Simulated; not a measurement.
# Simulated STM of Pd(111)-(2x2)-Ag, hcp site

Aim: Tersoff-Hamann images and vacuum spectra of Pd(111)-(2x2)-Ag, hcp site.

Program: an electronic-structure code. Level of theory: plane-wave DFT, PBE, built-in PAW, in the first sound run; inputs show where later runs differ. Results are calculated unless marked as measured.

Most raw output is cut from this account.

## Step 1: The structure

The cell holds 17 atoms: 16 Pd and 1 Ag. Cell: a = 5.501 Å, b = 5.501 Å, c = 26.160 Å, α = 90.0°, β = 90.0°, γ = 60.0°. Vacuum lies along c.

## Step 2: Relaxation

The structure is relaxed first, because levels and dipoles at a surface follow the positions of the outer atoms.

File input.yaml:

```yaml
crystal:
  lattice:
    - [5.5012907576, 0.0, 0.0]
    - [2.7506453788, 4.7642575497, 0.0]
    - [0.0, 0.0, 26.1597031024]
  atoms:
    - { symbol: Pd, position: [0.0, 0.0, 0.3249272351] }
    - { symbol: Pd, position: [0.0, 0.5, 0.3249272351] }
    - { symbol: Pd, position: [0.5, 0.0, 0.3249272351] }
    - { symbol: Pd, position: [0.5, 0.5, 0.3249272351] }
    - { symbol: Pd, position: [0.16666667, 0.16666667, 0.4107803711] }
    - { symbol: Pd, position: [0.16666667, 0.66666667, 0.4107803711] }
    - { symbol: Pd, position: [0.66666667, 0.16666667, 0.4107803711] }
    - { symbol: Pd, position: [0.66666667, 0.66666667, 0.4107803711] }
    - { symbol: Pd, position: [0.33333333, 0.33333333, 0.496633507] }
    - { symbol: Pd, position: [0.33333333, 0.83333333, 0.496633507] }
    - { symbol: Pd, position: [0.83333333, 0.33333333, 0.496633507] }
    - { symbol: Pd, position: [0.83333333, 0.83333333, 0.496633507] }
    - { symbol: Pd, position: [0.0, 0.0, 0.582486643] }
    - { symbol: Pd, position: [0.0, 0.5, 0.582486643] }
    - { symbol: Pd, position: [0.5, 0.0, 0.582486643] }
    - { symbol: Pd, position: [0.5, 0.5, 0.582486643] }
    - { symbol: Ag, position: [0.3333333333, 0.3333333333, 0.6750727649] }
kpoints:
  mp_grid: { grid: [6, 6, 1] }
hamiltonian:
  xc: pbe
scf:
  occupations: { method: fermi_dirac, width: 0.1 }
  convergence: { dr2_threshold: 1.0e-08 }
efield:
  axis: 3
  dipole_correction: true
  ramp_position: 0.97
  ramp_width: 0.06
relax:
  f_tol: 0.015
  max_steps: 90
  constraints: [{ sites: [0, 1, 2, 3, 4, 5, 6, 7] }]
output:
  write_potential: true
  write_density: true
  volumetric_format: npy
```

On the command line:

```sh
> dft run input.yaml --threads 4 --pin off --max-ram 12288MiB --backend cpu --events-out ev --progress --plain --runs-dir out
```

Elapsed: 93 s, on 4 threads of Arm Neoverse V2, shared host; peak memory 2.8 GiB.

Step by step:

```csv
step,energy less that of the first step (eV),largest force component (eV/Å)
1,0.0000,1.0005
2,-0.1925,0.2080
3,-0.2011,0.1252
4,-0.2023,0.0040
```

Forces are held to the 6 operations that the run works with; a distortion that breaks them can't arise in this run.

The atoms that moved most (Å):

```csv
atom,dx,dy,dz,length
Pd13,0.000,0.000,0.153,0.153
Ag17,0.000,0.000,-0.121,0.121
Pd16,0.019,0.011,0.110,0.112
Pd14,-0.019,0.011,0.110,0.112
Pd15,0.000,-0.021,0.110,0.112
Pd12,0.002,0.001,0.055,0.056
Pd11,0.000,-0.003,0.055,0.056
Pd10,-0.002,0.001,0.055,0.056
```

This step gave:

```yaml
energy_at_zero_smearing: -119151.4760 eV
work_function_upper_face: 3.885 eV
work_function_lower_face: 5.244 eV
dipole_along_the_normal: 0.1968 e·Å
step_between_the_vacuum_levels: -1.359 eV
```

The relaxation took 4 steps and lowered the energy by 0.20 eV; the largest force on the free atoms ends at 0.0040 eV/Å.

The work function of the upper face is 3.89 eV.

## Step 3: Images and spectra

This step: plane-wave DFT, PBE, built-in PAW; Tersoff-Hamann images.

In the Tersoff-Hamann model the current follows the density of the states between the Fermi level and the bias, at the tip's place. That density is a faint tail, so the mesh is dense, empty bands are added and converged tightly, and narrow windows give the spectrum.

File input.yaml:

```yaml
crystal:
  lattice:
    - [5.5012907576, 0.0, 0.0]
    - [2.7506453788, 4.7642575497, 0.0]
    - [0.0, 0.0, 26.1597031024]
  atoms:
    - { symbol: Pd, position: [0.0, 0.0, 0.3249272351] }
    - { symbol: Pd, position: [0.0, 0.5, 0.3249272351] }
    - { symbol: Pd, position: [0.5, 0.0, 0.3249272351] }
    - { symbol: Pd, position: [0.5, 0.5, 0.3249272351] }
    - { symbol: Pd, position: [0.1666666667, 0.1666666667, 0.4107803711] }
    - { symbol: Pd, position: [0.1666666667, 0.6666666667, 0.4107803711] }
    - { symbol: Pd, position: [0.6666666667, 0.1666666667, 0.4107803711] }
    - { symbol: Pd, position: [0.6666666667, 0.6666666667, 0.4107803711] }
    - { symbol: Pd, position: [0.3333333333, 0.3333333333, 0.4986382454] }
    - { symbol: Pd, position: [0.3327784414, 0.8336107793, 0.4987530603] }
    - { symbol: Pd, position: [0.8336107793, 0.3327784414, 0.4987530603] }
    - { symbol: Pd, position: [0.8336107793, 0.8336107793, 0.4987530603] }
    - { symbol: Pd, position: [0.0, 0.0, 0.5883379256] }
    - { symbol: Pd, position: [-0.0044944185, 0.5022472093, 0.5866923001] }
    - { symbol: Pd, position: [0.5022472093, -0.0044944185, 0.5866923001] }
    - { symbol: Pd, position: [0.5022472093, 0.5022472093, 0.5866923001] }
    - { symbol: Ag, position: [0.3333333333, 0.3333333333, 0.6704290225] }
kpoints:
  mp_grid: { grid: [12, 12, 1] }
hamiltonian:
  xc: pbe
scf:
  occupations: { method: fermi_dirac, width: 0.05 }
  convergence: { dr2_threshold: 1.0e-09 }
  n_extra_bands: 33
efield:
  axis: 3
  dipole_correction: true
  ramp_position: 0.97
  ramp_width: 0.06
output:
  band_densities:
    - { e_range: [-0.1, 0] }
    - { e_range: [-0.5, 0] }
    - { e_range: [-1.0, 0] }
    - { e_range: [0, 0.1] }
    - { e_range: [0, 0.5] }
    - { e_range: [0, 1.0] }
    - { e_range: [-2.0, -1.8] }
    - { e_range: [-1.8, -1.6] }
    - { e_range: [-1.6, -1.4] }
    - { e_range: [-1.4, -1.2] }
    - { e_range: [-1.2, -1.0] }
    - { e_range: [-1.0, -0.8] }
    - { e_range: [-0.8, -0.6] }
    - { e_range: [-0.6, -0.4] }
    - { e_range: [-0.4, -0.2] }
    - { e_range: [-0.2, 0.0] }
    - { e_range: [0.0, 0.2] }
    - { e_range: [0.2, 0.4] }
    - { e_range: [0.4, 0.6] }
    - { e_range: [0.6, 0.8] }
    - { e_range: [0.8, 1.0] }
    - { e_range: [1.0, 1.2] }
    - { e_range: [1.2, 1.4] }
    - { e_range: [1.4, 1.6] }
    - { e_range: [1.6, 1.8] }
    - { e_range: [1.8, 2.0] }
  band_residual_tolerance: 0.0001
  dos: { projected: true, e_range: [-5, 4] }
  write_potential: true
  write_density: true
  volumetric_format: npy
```

Elapsed: 1.9 min, on 4 threads; peak memory 4 GiB; 7.3 min of CPU time.

This step gave:

* energy at zero smearing: -119151.4340 eV
* work function, upper face: 3.876 eV
* work function, lower face: 5.261 eV
* dipole along the normal: 0.2006 e·Å
* decay constant at -0.1 V: 1.021 Å⁻¹
* decay constant at -0.5 V: 1.067 Å⁻¹
* decay constant at -1 V: 1.103 Å⁻¹
* decay constant at +0.1 V: 1.079 Å⁻¹
* decay constant at +0.5 V: 1.025 Å⁻¹
* decay constant at +1 V: 0.9804 Å⁻¹
* step between the vacuum levels: -1.385 eV

Tip height over the top atom over a1 and a2. Constant current at the density 2.154e-07 e/Å^3, sample bias +0.1 V.

Values in Å, 12 rows by 16 columns, each cell a mean:
```
4.79 4.79 4.81 4.83 4.87 4.91 4.94 4.96 4.97 4.97 4.96 4.93 4.90 4.86 4.83 4.81
4.84 4.84 4.85 4.85 4.86 4.86 4.87 4.88 4.89 4.89 4.89 4.88 4.87 4.86 4.85 4.85
4.91 4.92 4.93 4.92 4.91 4.89 4.87 4.85 4.84 4.83 4.83 4.83 4.84 4.86 4.88 4.90
4.99 5.01 5.03 5.03 5.01 4.98 4.95 4.90 4.86 4.82 4.80 4.80 4.83 4.86 4.90 4.94
5.03 5.07 5.10 5.11 5.11 5.08 5.04 4.99 4.93 4.87 4.83 4.81 4.82 4.86 4.92 4.97
5.06 5.11 5.15 5.17 5.18 5.16 5.13 5.09 5.02 4.95 4.89 4.84 4.83 4.86 4.92 4.98
5.05 5.11 5.17 5.21 5.23 5.22 5.21 5.17 5.11 5.04 4.97 4.90 4.86 4.86 4.90 4.97
5.01 5.09 5.15 5.20 5.23 5.24 5.24 5.21 5.16 5.10 5.03 4.95 4.89 4.86 4.88 4.93
4.96 5.03 5.10 5.16 5.21 5.23 5.24 5.22 5.19 5.13 5.07 5.00 4.91 4.87 4.86 4.89
4.88 4.95 5.02 5.08 5.15 5.18 5.20 5.20 5.18 5.14 5.08 5.02 4.93 4.87 4.83 4.83
4.82 4.86 4.93 4.99 5.06 5.10 5.13 5.14 5.14 5.11 5.07 5.01 4.94 4.87 4.82 4.80
4.78 4.80 4.85 4.90 4.96 5.01 5.04 5.06 5.07 5.05 5.03 4.99 4.92 4.87 4.82 4.79
```
Columns: a1 from 0 to 0.95; rows upwards: a2 from 0 to 0.95.

Tip height over the top atom over a1 and a2. Constant current at the density 1.211e-04 e/Å^3, sample bias +0.5 V.

Ten even steps from '0' (2.26 Å) to '9' (3.46 Å):
```
00012334555555433210
11111223344444332211
22222222223333222222
33333322221111122223
44444433221100112233
55565554321100011234
56677665543100001345
67777777654310001345
67888888765431111345
67889998876543111345
67899999987654222245
67899999998765322235
57889999998875432234
56789999999876532223
45678999999876543223
34577899999877543212
23467788998877643211
12345678888876543210
01234567777776543210
00123455666665543210
```
Columns: a1 from 0 to 0.95; rows upwards: a2 from 0 to 0.95.

Tip height over the top atom over a1 and a2. Constant current at the density 2.005e-07 e/Å^3, sample bias -0.1 V.

Ten even steps from '0' (4.89 Å) to '9' (5.15 Å):
```
00001123333333321100
00000112222222221100
11111111111111111111
12221111111111111111
23333222110000001122
34444433211000001123
44555544321100001123
45666665432110001123
56677776653211001123
56788888765321101123
56789999876532111123
46789999987643211123
45689999998654321123
34678999998764321112
24567899998765421111
13456789998765431101
12345678888765432100
01234566777665432100
00123445666654432100
00011234455544321100
```
Columns: a1 from 0 to 0.95; rows upwards: a2 from 0 to 0.95.

Tip height over the top atom over a1 and a2. Constant current at the density 6.754e-05 e/Å^3, sample bias -1 V.

Ten even steps from '_' (2.47 Å) to '@' (3.38 Å):
```
____....::::--====++++++++====--::::....
..........::::------======------::::....
::::::::::::::::::::::::::::::::::::::::
----------::::::..................::::::
============----::....________....::----
++++++++++++++==--::..__________..::--==
++************++==--::..________..::--==
****##########****++==::..______..::==++
**####%%%%%%%%####**++==::..____..::==++
**##%%%%@@@@@@%%%%##**++==::......::==++
**##%%%%@@@@@@@@%%%%##**++--::....::--++
**##%%%%@@@@@@@@@@%%%%##**==--::..::--==
++**##%%@@@@@@@@@@@@%%##**++==--::::--==
++**##%%@@@@@@@@@@@@@@%%##**++--::::::--
==++**##%%@@@@@@@@@@@@%%##**++==::::::::
--==++**##%%@@@@@@@@@@%%##**++==--::..::
::--==++**##%%%%%%%%%%%%##**++==--::....
..::--==++**####%%%%%%####**++==--::....
__..::--==++****########****++==--::..__
____..::--==++++**********++++==--::..__
```
Columns: a1 from 0 to 0.95; rows upwards: a2 from 0 to 0.95.

Density over a1 and a2. Constant height 5 Å over the top atom, sample bias +0.1 V.

Ten even steps from '_' (1.35 × 1e-7 e/Å³) to '@' (3.85 × 1e-7 e/Å³):
```
__________....::::::----::::::....______
____________........::::::........______
______________....................______
................__________________......
..::::::::........________________......
::----------::::....______________....::
----========----::....____________....::
--==++++++++++==--::::..__________..::::
==++++**####**++++==--::..________..::--
==++**####%%####**++==--::..______..::--
==++**##%%@@@@%%##**++==::....____....::
--++**##%%@@@@@@%%##**++--::....__....::
--==++##%%@@@@@@@@%%##++==--::........::
::--++**##@@@@@@@@@@##**++--::....__....
..--==++##%%@@@@@@@@%%##++==--....____..
..::--==++####%%%%%%####++==--::..______
__..::--==++**########**++==--::..______
____..::--==++++******++++==--::..______
______..::----==++++++++==----::..______
________....::----======----::....______
```
Columns: a1 from 0 to 0.95; rows upwards: a2 from 0 to 0.95.

Local density of states 4 A over the top atom against energy, zero at the Fermi level; values in e/(Å³ eV):

```csv
energy (eV),mean over the cell,over Ag (atom 17),over Pd (atom 13)
-1.90,1.9e-6,4.0e-6,9.7e-7
-1.70,3.4e-6,7.1e-6,1.9e-6
-1.50,2.5e-6,4.9e-6,1.6e-6
-1.30,3.0e-6,5.6e-6,1.9e-6
-1.10,4.8e-6,1.0e-5,2.6e-6
-0.90,5.0e-6,1.1e-5,2.5e-6
-0.70,3.6e-6,7.2e-6,2.1e-6
-0.50,5.5e-6,1.1e-5,3.4e-6
-0.30,9.4e-6,1.8e-5,5.8e-6
-0.10,1.4e-5,2.5e-5,9.4e-6
-0.05,1.6e-5,2.7e-5,1.1e-5
0.05,1.9e-5,4.2e-5,9.9e-6
0.10,1.8e-5,4.0e-5,9.1e-6
0.30,3.2e-5,7.2e-5,1.6e-5
0.50,3.3e-5,7.0e-5,1.8e-5
0.70,4.1e-5,8.2e-5,2.4e-5
0.90,8.0e-5,1.7e-4,4.5e-5
1.10,7.8e-5,1.9e-4,3.4e-5
1.30,4.4e-5,1.0e-4,2.0e-5
1.50,1.2e-4,2.0e-4,8.3e-5
1.70,2.2e-4,5.6e-4,8.2e-5
1.90,1.9e-4,3.0e-4,1.4e-4
```

States from -1 to 0 eV. Table of planar mean of the window's density by height over the top atom:

```csv
height over the top atom (Å),planar mean of the window's density (e/Å³)
1.50,0.00163
1.75,9.8e-4
2.00,5.8e-4
2.25,3.4e-4
2.50,2.0e-4
2.75,1.2e-4
3.00,6.8e-5
3.25,3.9e-5
3.50,2.3e-5
3.75,1.3e-5
4.00,7.5e-6
4.25,4.3e-6
4.50,2.5e-6
4.75,1.4e-6
5.00,8.2e-7
5.25,4.7e-7
5.50,2.7e-7
5.75,1.6e-7
6.00,9.1e-8
6.25,5.3e-8
6.50,3.0e-8
6.75,1.8e-8
7.00,1.0e-8
```

Projected DOS per atom over height of the atomic layer and energy from the Fermi level. Layers: Pd4 Pd4 Pd4 Pd4 Ag from below.

Ten even steps from '_' (0.0 states/eV) to '@' (7.7 states/eV), each cell a mean:
```
__________
__________
__________
__________
__________
__________
__________
__________
__________
::::::..__
----::--__
--::::--__
::..::::__
::::::::__
--....::..
--------::
::::::::::
....::..@@
....::::@@
..::::::==
..----....
__....____
```
Columns: height of the atomic layer (Å) from 8.5 to 17.5; rows upwards: energy from the Fermi level (eV) from -4.97 to 3.92.

Band density in the ca plane at fractional y = 0.333, with atoms of Pd and Ag within 0.2 Å of it.

Ten steps, logarithmic in the rise over the least value, from '0' (0.00 Å⁻³) to '9' (0.18 Å⁻³), each cell a mean:
```
33101223213677641133211000000000000000000000
11100011025899962011100000000000000000000000
11000000025899962011100000000000000000000000
22101122114788851122110000000000000000000000
44212444312466531234321000000000000000000000
65313665420122211345531100000000000000000000
65313565420122111355531000100000000000000000
44212344312466531234321001111000000000000000
22100112114788852122100133221000000000000000
11000000025999962001000134311000000000000000
11100111125899862011000134321000000000000000
33201233213677641123210022211000000000000000
55312555411344310245431000110000000000000000
65413665420111101355532100000000000000000000
55312555411344311245431000000000000000000000
```
Columns run along c (16.0 Å, from fractional 0.32 to 0.94 of the cell), rows up along a (5.5 Å). Atoms in or near the plane, at fractional coordinates: Pd at (0.50, 0.33), Pd at (0.50, 0.83), Ag at (0.67, 0.33).

Band density in the ca plane at fractional y = 0.333, with atoms of Pd and Ag within 0.2 Å of it.

Ten steps, logarithmic in the rise over the least value, from '0' (0.00 Å⁻³) to '9' (0.79 Å⁻³), each cell a mean:
```
33211333213678741233321100000000000000000000
11100111114899862111111000000000000000000000
11000111015899962111111000000000000000000000
22101222114788852122211000000000000000000000
44212454312466531244432100000000000000000000
65313566421122211356542110000000000000000000
65313566421222211356542111110000000000000000
54212444312566531244421111221000000000000000
22101222114799852122210144321000000000000000
11000011015899962111000245421000000000000000
11100111114899852111100245421000000000000000
33211333213677641133221122321000000000000000
55313555421344321345431111111000000000000000
65413566420112101456542111100000000000000000
55312555421344321355532100000000000000000000
```
Columns run along c (16.0 Å, from fractional 0.32 to 0.94 of the cell), rows up along a (5.5 Å). Atoms in or near the plane, at fractional coordinates: Pd at (0.50, 0.33), Pd at (0.50, 0.83), Ag at (0.67, 0.33).

Band density in the ca plane at fractional y = 0.333, with atoms of Pd and Ag within 0.2 Å of it.

Ten steps, logarithmic in the rise over the least value, from '0' (0.0 Å⁻³) to '9' (1.3 Å⁻³), each cell a mean:
```
43211333223688742234332100000000000000000000
22101111114899852112221100000000000000000000
11100111114899862111111100000000000000000000
32211232214799852123221100000000000000000000
54312455322566531345432110000000000000000000
65423566521233212466542111000000000000000000
66423566521233212466542111110000000000000000
54312444322566531345431122221000000000000000
32211222124799852122211245431100000000000000
11100111125899862111101356521100000000000000
22101121124899852112111355531100000000000000
43212343323678741233321133331000000000000000
55423565422344321455542111211000000000000000
66423566521122112466642111110000000000000000
65423555422344322456542110000000000000000000
```
Columns run along c (16.0 Å, from fractional 0.32 to 0.94 of the cell), rows up along a (5.5 Å). Atoms in or near the plane, at fractional coordinates: Pd at (0.50, 0.33), Pd at (0.50, 0.83), Ag at (0.67, 0.33).

By hand: a state at energy E under a flat barrier decays with κ = 0.512 √(barrier in eV) Å⁻¹. For the window at +0.1 V the mean barrier is 3.88 − (+0.05) = 3.83 eV, so κ = 1.00 Å⁻¹ for states at the zone centre; the fit gives 1.08 Å⁻¹. It is larger, as for states with momentum along the surface, which decay faster.

Over the biases and setpoints the corrugation runs from 0.26 to 1.2 Å.

## Step 4: Varying the input

A run with a changed input: it repeats the earlier run that gave the images with kpoints.mp_grid.grid from [12, 12, 1] to [3, 3, 1]; its output block differs too.

input.yaml, the sections that differ from step 3:

```yaml
kpoints:
  mp_grid: { grid: [3, 3, 1] }
output:
  band_densities: [{ e_range: [-0.5, 0] }, { e_range: [0, 0.5] }]
  write_potential: true
  write_density: true
  volumetric_format: npy
# crystal, hamiltonian, scf, efield: as in step 3
```

Run time: 16 s. Hardware: 4 threads; peak memory 1.8 GiB.

```csv
quantity,this run,earlier run,difference
"work function, upper face (eV)",4.083,3.876,0.21
"work function, lower face (eV)",5.347,5.261,0.086
dipole along the normal (e·Å),0.1830,0.2006,-0.018
decay constant at -0.5 V (Å⁻¹),1.097,1.067,0.030
"corrugation at -0.5 V, setpoint from 3 Å (Å)",0.8742,0.8705,0.0036
decay constant at +0.5 V (Å⁻¹),1.109,1.025,0.084
"corrugation at +0.5 V, setpoint from 3 Å (Å)",0.7666,1.203,-0.44
```

What moves beyond 0.01 in its unit (for the dipole 0.5 % and 5e-5 e·Å, for corrugations under 0.1 Å a tenth of their size): corrugation at +0.5 V, setpoint from 3 Å (-0.436 Å), work function, upper face (+0.208 eV), dipole along the normal (-0.0176 e·Å), work function, lower face (+0.0862 eV) and decay constant at +0.5 V (+0.0843 Å⁻¹), among others.

The change shows in the results, which are not taken further.

(Part 1 of 2 ends here.)

[Logs are printed without paths, hosts, clocks, repeated set-up lines and the standing remarks that a program may print on its own settings, such as how far it seeks lower states.]

[Hosts, paths, dates, database ids (printed as entryN), source tags and the programs' standing remarks are cut or masked in the printed files.]
